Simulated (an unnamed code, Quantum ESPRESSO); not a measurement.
# Ballistic transmission: vacuum gap of 5.0 Å between two Au(111) faces, part 2 of 3

How well does the junction conduct in the ballistic limit? It is: vacuum gap of 5.0 Å between two Au(111) faces.

Quantum ESPRESSO 7.5; plane-wave DFT, PBE, JTH PAW pseudopotentials; cross-check by the unnamed code with PAW datasets.

So far. Step 2 (SCF with pw.x): The run needed 18 iterations to bring the estimated error under 1e-07 Ry; the largest force on any atom, held or free, is 0.07 eV/Å.

## Step 3: The open system

Level of this step: transmission by pwcond, lead and junction from one cell; plane-wave DFT, PBE, JTH PAW pseudopotentials (Quantum ESPRESSO).

prefixt takes both regions from one run: the lead from 0 to bdl, the scattering region from bdl to bds (units of alat). ikind = 1 puts the same lead on both sides. The program's T_tot counts both spins in a run without spin; the tables below give T per spin.

Input file cond.in:

```
&inputcond
  outdir = './out'
  prefixt = 'scf'
  tran_file = 'cond.dat'
  bdl = 2.4494897436
  bds = 10.6771621061
  ikind = 1
  ewind = 4.0
  epsproj = 1e-05
  nz1 = 7
  energy0 = 0.4
  denergy = -0.4
/
19
  0.00000000 0.00000000 0.00694444
  0.00000000 0.08333333 0.04166667
  0.00000000 0.16666667 0.04166667
  0.00000000 0.25000000 0.04166667
  0.00000000 0.33333333 0.04166667
  0.00000000 0.41666667 0.04166667
  0.00000000 0.50000000 0.02083333
  0.08333333 0.16666667 0.04166667
  0.08333333 0.25000000 0.08333333
  0.08333333 0.33333333 0.08333333
  0.08333333 0.41666667 0.08333333
  0.08333333 0.50000000 0.08333333
  0.16666667 0.33333333 0.04166667
  0.16666667 0.41666667 0.08333333
  0.16666667 0.50000000 0.08333333
  0.16666667 0.58333333 0.04166667
  0.25000000 0.50000000 0.04166667
  0.25000000 0.58333333 0.08333333
  0.33333333 0.66666667 0.01388889
3
```

Run with:

```sh
$ OMP_NUM_THREADS=1 mpirun -n 4 pwcond.x -in cond.in > cond.out
```

Log:

```text
[banner, memory and clock lines left out]
Program PWCOND v.7.5 starts

          URL

     ./out/scf.save/
     file Au.GGA_PBE-JTH.UPF: wavefunction(s)  6S 0S 6P 0P 5D 0D renormalized

     IMPORTANT: XC functional enforced from input :
     Exchange-correlation= PBE
                           (   1   4   3   4   0   0   0)
     Any further DFT definition will be discarded
     Please, verify this is what you really want

     Reading collected, re-writing distributed wavefunctions

===== INPUT FILE containing all the regions =====

     GEOMETRY:

     lattice parameter (alat)  =       5.5721  a.u.
     the volume                =    1599.7283 (a.u.)^3
     the cross section         =      26.8887 (a.u.)^2
     l of the unit cell        =      10.6772 (alat)
     number of atoms/cell      =           12
     number of atomic types    =            1

     crystal axes: (cart. coord. in units of alat)
               a(1) = (  1.0000  0.0000  0.0000 )
               a(2) = (  0.5000  0.8660  0.0000 )
               a(3) = (  0.0000  0.0000 10.6772 )

   Cartesian axes

     site n.     atom                  positions (alat units)
          1        Au     tau(  1)=(  0.0000  0.0000 10.6772  )
          2        Au     tau(  2)=(  0.5000  0.2887  0.8165  )
          3        Au     tau(  3)=(  1.0000  0.5774  1.6330  )
          4        Au     tau(  4)=(  0.0000  0.0000  2.4495  )
          5        Au     tau(  5)=(  0.5000  0.2887  3.2660  )
          6        Au     tau(  6)=(  1.0000  0.5774  4.0825  )
          7        Au     tau(  7)=(  0.0000  0.0000  5.7782  )
          8        Au     tau(  8)=(  0.5000  0.2887  6.5947  )
          9        Au     tau(  9)=(  1.0000  0.5774  7.4112  )
         10        Au     tau( 10)=(  0.0000  0.0000  8.2277  )
         11        Au     tau( 11)=(  0.5000  0.2887  9.0442  )
         12        Au     tau( 12)=(  1.0000  0.5774  9.8607  )

     nr1s                      =           24
     nr2s                      =           24
     nr3s                      =          256
     nr1sx                     =           24
     nr2sx                     =           24
     nr3sx                     =          256
     nr1                       =           36
     nr2                       =           36
     nr3                       =          360
     nr1x                      =           36
     nr2x                      =           36
     nr3x                      =          360

 _______________________________
  Radii of nonlocal spheres:

     type       ibeta     ang. mom.          radius (alat units)
       Au         1         0                    0.4551
       Au         2         0                    0.4551
       Au         3         1                    0.4551
       Au         4         1                    0.4551
       Au         5         2                    0.4551
       Au         6         2                    0.4551
----- General information -----

--- T calc. with identical leads (ikind=1) ---

     nrx                       =           24
     nry                       =           24
     nz1                       =            7

     energy0               =         4.0E-01
     denergy               =        -4.0E-01
     nenergy               =          3
     ecut2d                =         4.5E+01
     ewind                 =         4.0E+00
     epsproj               =         1.0E-05

     number of k_|| points=   19
                       cryst. coord.
        k(    1) = (   0.0000000   0.0000000), wk =   0.0069444
        k(    2) = (   0.0000000   0.0833333), wk =   0.0416667
        k(    3) = (   0.0000000   0.1666667), wk =   0.0416667
        k(    4) = (   0.0000000   0.2500000), wk =   0.0416667
        k(    5) = (   0.0000000   0.3333333), wk =   0.0416667
        k(    6) = (   0.0000000   0.4166667), wk =   0.0416667
        k(    7) = (   0.0000000   0.5000000), wk =   0.0208333
        k(    8) = (   0.0833333   0.1666667), wk =   0.0416667
        k(    9) = (   0.0833333   0.2500000), wk =   0.0833333
        k(   10) = (   0.0833333   0.3333333), wk =   0.0833333
        k(   11) = (   0.0833333   0.4166667), wk =   0.0833333
        k(   12) = (   0.0833333   0.5000000), wk =   0.0833333
        k(   13) = (   0.1666667   0.3333333), wk =   0.0416667
        k(   14) = (   0.1666667   0.4166667), wk =   0.0833333
        k(   15) = (   0.1666667   0.5000000), wk =   0.0833333
        k(   16) = (   0.1666667   0.5833333), wk =   0.0416667
        k(   17) = (   0.2500000   0.5000000), wk =   0.0416667
        k(   18) = (   0.2500000   0.5833333), wk =   0.0833333
        k(   19) = (   0.3333333   0.6666667), wk =   0.0138889
----- Information about left/right lead -----

     nocros                   =           18
     noins                    =           36
     norb                     =           72
     norbf                    =          180
     nrz                      =           59

      iorb      type   ibeta   ang. mom.   m       position (alat)
        1        1       1        0        1   taunew(   1)=(  0.0000  0.0000  0.0000)
        2        1       2        0        1   taunew(   2)=(  0.0000  0.0000  0.0000)
        3        1       3        1        1   taunew(   3)=(  0.0000  0.0000  0.0000)
        4        1       3        1        2   taunew(   4)=(  0.0000  0.0000  0.0000)
        5        1       3        1        3   taunew(   5)=(  0.0000  0.0000  0.0000)
        6        1       4        1        1   taunew(   6)=(  0.0000  0.0000  0.0000)
        7        1       4        1        2   taunew(   7)=(  0.0000  0.0000  0.0000)
        8        1       4        1        3   taunew(   8)=(  0.0000  0.0000  0.0000)
        9        1       5        2        1   taunew(   9)=(  0.0000  0.0000  0.0000)
       10        1       5        2        2   taunew(  10)=(  0.0000  0.0000  0.0000)
       11        1       5        2        3   taunew(  11)=(  0.0000  0.0000  0.0000)
       12        1       5        2        4   taunew(  12)=(  0.0000  0.0000  0.0000)
       13        1       5        2        5   taunew(  13)=(  0.0000  0.0000  0.0000)
       14        1       6        2        1   taunew(  14)=(  0.0000  0.0000  0.0000)
       15        1       6        2        2   taunew(  15)=(  0.0000  0.0000  0.0000)
       16        1       6        2        3   taunew(  16)=(  0.0000  0.0000  0.0000)
       17        1       6        2        4   taunew(  17)=(  0.0000  0.0000  0.0000)
       18        1       6        2        5   taunew(  18)=(  0.0000  0.0000  0.0000)
       19        1       1        0        1   taunew(  19)=(  0.5000  0.2887  0.8165)
[...]
116        1       4        1        3   taunew( 116)=(  0.0000  0.0000  5.7782)
      117        1       5        2        1   taunew( 117)=(  0.0000  0.0000  5.7782)
      118        1       5        2        2   taunew( 118)=(  0.0000  0.0000  5.7782)
      119        1       5        2        3   taunew( 119)=(  0.0000  0.0000  5.7782)
      120        1       5        2        4   taunew( 120)=(  0.0000  0.0000  5.7782)
      121        1       5        2        5   taunew( 121)=(  0.0000  0.0000  5.7782)
      122        1       6        2        1   taunew( 122)=(  0.0000  0.0000  5.7782)
      123        1       6        2        2   taunew( 123)=(  0.0000  0.0000  5.7782)
      124        1       6        2        3   taunew( 124)=(  0.0000  0.0000  5.7782)
      125        1       6        2        4   taunew( 125)=(  0.0000  0.0000  5.7782)
      126        1       6        2        5   taunew( 126)=(  0.0000  0.0000  5.7782)
      127        1       1        0        1   taunew( 127)=(  0.5000  0.2887  6.5947)
      128        1       2        0        1   taunew( 128)=(  0.5000  0.2887  6.5947)
      129        1       3        1        1   taunew( 129)=(  0.5000  0.2887  6.5947)
      130        1       3        1        2   taunew( 130)=(  0.5000  0.2887  6.5947)
      131        1       3        1        3   taunew( 131)=(  0.5000  0.2887  6.5947)
      132        1       4        1        1   taunew( 132)=(  0.5000  0.2887  6.5947)
      133        1       4        1        2   taunew( 133)=(  0.5000  0.2887  6.5947)
      134        1       4        1        3   taunew( 134)=(  0.5000  0.2887  6.5947)
      135        1       5        2        1   taunew( 135)=(  0.5000  0.2887  6.5947)
      136        1       5        2        2   taunew( 136)=(  0.5000  0.2887  6.5947)
      137        1       5        2        3   taunew( 137)=(  0.5000  0.2887  6.5947)
      138        1       5        2        4   taunew( 138)=(  0.5000  0.2887  6.5947)
      139        1       5        2        5   taunew( 139)=(  0.5000  0.2887  6.5947)
      140        1       6        2        1   taunew( 140)=(  0.5000  0.2887  6.5947)
      141        1       6        2        2   taunew( 141)=(  0.5000  0.2887  6.5947)
      142        1       6        2        3   taunew( 142)=(  0.5000  0.2887  6.5947)
      143        1       6        2        4   taunew( 143)=(  0.5000  0.2887  6.5947)
      144        1       6        2        5   taunew( 144)=(  0.5000  0.2887  6.5947)
      145        1       1        0        1   taunew( 145)=(  1.0000  0.5774  7.4112)
      146        1       2        0        1   taunew( 146)=(  1.0000  0.5774  7.4112)
      147        1       3        1        1   taunew( 147)=(  1.0000  0.5774  7.4112)
      148        1       3        1        2   taunew( 148)=(  1.0000  0.5774  7.4112)
      149        1       3        1        3   taunew( 149)=(  1.0000  0.5774  7.4112)
      150        1       4        1        1   taunew( 150)=(  1.0000  0.5774  7.4112)
      151        1       4        1        2   taunew( 151)=(  1.0000  0.5774  7.4112)
      152        1       4        1        3   taunew( 152)=(  1.0000  0.5774  7.4112)
      153        1       5        2        1   taunew( 153)=(  1.0000  0.5774  7.4112)
      154        1       5        2        2   taunew( 154)=(  1.0000  0.5774  7.4112)
      155        1       5        2        3   taunew( 155)=(  1.0000  0.5774  7.4112)
      156        1       5        2        4   taunew( 156)=(  1.0000  0.5774  7.4112)
      157        1       5        2        5   taunew( 157)=(  1.0000  0.5774  7.4112)
      158        1       6        2        1   taunew( 158)=(  1.0000  0.5774  7.4112)
      159        1       6        2        2   taunew( 159)=(  1.0000  0.5774  7.4112)
      160        1       6        2        3   taunew( 160)=(  1.0000  0.5774  7.4112)
      161        1       6        2        4   taunew( 161)=(  1.0000  0.5774  7.4112)
      162        1       6        2        5   taunew( 162)=(  1.0000  0.5774  7.4112)
      163        1       1        0        1   taunew( 163)=(  0.0000  0.0000  8.2277)
      164        1       2        0        1   taunew( 164)=(  0.0000  0.0000  8.2277)
      165        1       3        1        1   taunew( 165)=(  0.0000  0.0000  8.2277)
      166        1       3        1        2   taunew( 166)=(  0.0000  0.0000  8.2277)
      167        1       3        1        3   taunew( 167)=(  0.0000  0.0000  8.2277)
      168        1       4        1        1   taunew( 168)=(  0.0000  0.0000  8.2277)
      169        1       4        1        2   taunew( 169)=(  0.0000  0.0000  8.2277)
      170        1       4        1        3   taunew( 170)=(  0.0000  0.0000  8.2277)
      171        1       5        2        1   taunew( 171)=(  0.0000  0.0000  8.2277)
      172        1       5        2        2   taunew( 172)=(  0.0000  0.0000  8.2277)
      173        1       5        2        3   taunew( 173)=(  0.0000  0.0000  8.2277)
      174        1       5        2        4   taunew( 174)=(  0.0000  0.0000  8.2277)
      175        1       5        2        5   taunew( 175)=(  0.0000  0.0000  8.2277)
      176        1       6        2        1   taunew( 176)=(  0.0000  0.0000  8.2277)
      177        1       6        2        2   taunew( 177)=(  0.0000  0.0000  8.2277)
      178        1       6        2        3   taunew( 178)=(  0.0000  0.0000  8.2277)
      179        1       6        2        4   taunew( 179)=(  0.0000  0.0000  8.2277)
      180        1       6        2        5   taunew( 180)=(  0.0000  0.0000  8.2277)
 ngper, shell number =           91          12
 ngper, n2d =           91          67
---  E-Ef =    0.4000000  k =    0.0000000   0.0000000
---  ie =          1  ik =          1
 Nchannels of the left tip =            0
 Right moving states:
   k1(2pi/a)   k2(2pi/a)   E-Ef (eV)
 Left moving states:
   k1(2pi/a)   k2(2pi/a)   E-Ef (eV)

 to transmit
          E-Ef(ev), T =    0.4000000   0.0000000
---  E-Ef =    0.0000000  k =    0.0000000   0.0000000
---  ie =          2  ik =          1
 Nchannels of the left tip =            0
 Right moving states:
   k1(2pi/a)   k2(2pi/a)   E-Ef (eV)
 Left moving states:
   k1(2pi/a)   k2(2pi/a)   E-Ef (eV)

 to transmit
          E-Ef(ev), T =    0.0000000   0.0000000
---  E-Ef =   -0.4000000  k =    0.0000000   0.0000000
---  ie =          3  ik =          1
 Nchannels of the left tip =            0
 Right moving states:
   k1(2pi/a)   k2(2pi/a)   E-Ef (eV)
 Left moving states:
   k1(2pi/a)   k2(2pi/a)   E-Ef (eV)

 to transmit
          E-Ef(ev), T =   -0.4000000   0.0000000
 ngper, shell number =           93          52
 ngper, n2d =           93          66
[... further energies and points left out ...]
---  E-Ef =    0.4000000  k =    0.3333333   0.6666667
---  ie =          1  ik =         19
 Nchannels of the left tip =            0
 Right moving states:
   k1(2pi/a)   k2(2pi/a)   E-Ef (eV)
 Left moving states:
   k1(2pi/a)   k2(2pi/a)   E-Ef (eV)

 to transmit
          E-Ef(ev), T =    0.4000000   0.0000000
---  E-Ef =    0.0000000  k =    0.3333333   0.6666667
---  ie =          2  ik =         19
 Nchannels of the left tip =            0
 Right moving states:
   k1(2pi/a)   k2(2pi/a)   E-Ef (eV)
 Left moving states:
   k1(2pi/a)   k2(2pi/a)   E-Ef (eV)

 to transmit
          E-Ef(ev), T =    0.0000000   0.0000000
---  E-Ef =   -0.4000000  k =    0.3333333   0.6666667
---  ie =          3  ik =         19
 Nchannels of the left tip =            0
 Right moving states:
   k1(2pi/a)   k2(2pi/a)   E-Ef (eV)
 Left moving states:
   k1(2pi/a)   k2(2pi/a)   E-Ef (eV)

 to transmit
          E-Ef(ev), T =   -0.4000000   0.0000000
   T_tot     0.40000      0.56672E-01
   T_tot     0.00000      0.53351E-01
   T_tot    -0.40000      0.45697E-01

Note: The following floating-point exceptions are signalling: IEEE_UNDERFLOW_FLAG
Note: The following floating-point exceptions are signalling: IEEE_UNDERFLOW_FLAG
Note: The following floating-point exceptions are signalling: IEEE_UNDERFLOW_FLAG
Note: The following floating-point exceptions are signalling: IEEE_UNDERFLOW_FLAG
```

The run finished, but its numbers are not taken as the system's. The fault: channel counts that differ from the second code's on over 12 % of the mesh's weight.

(Continued in part 3 of 3.)

[Logs are printed without paths, hosts, clocks, repeated set-up lines and the standing remarks that a program may print on its own settings, such as how far it seeks lower states.]

[Hosts, paths, dates, database ids (printed as entryN), source tags and the programs' standing remarks are cut or masked in the printed files.]

[Maps of the electrostatic potential energy from the unnamed code leave out the sawtooth potential of an applied field or a dipole correction, so their vacuum need not be flat; planar profiles and work functions include it.]
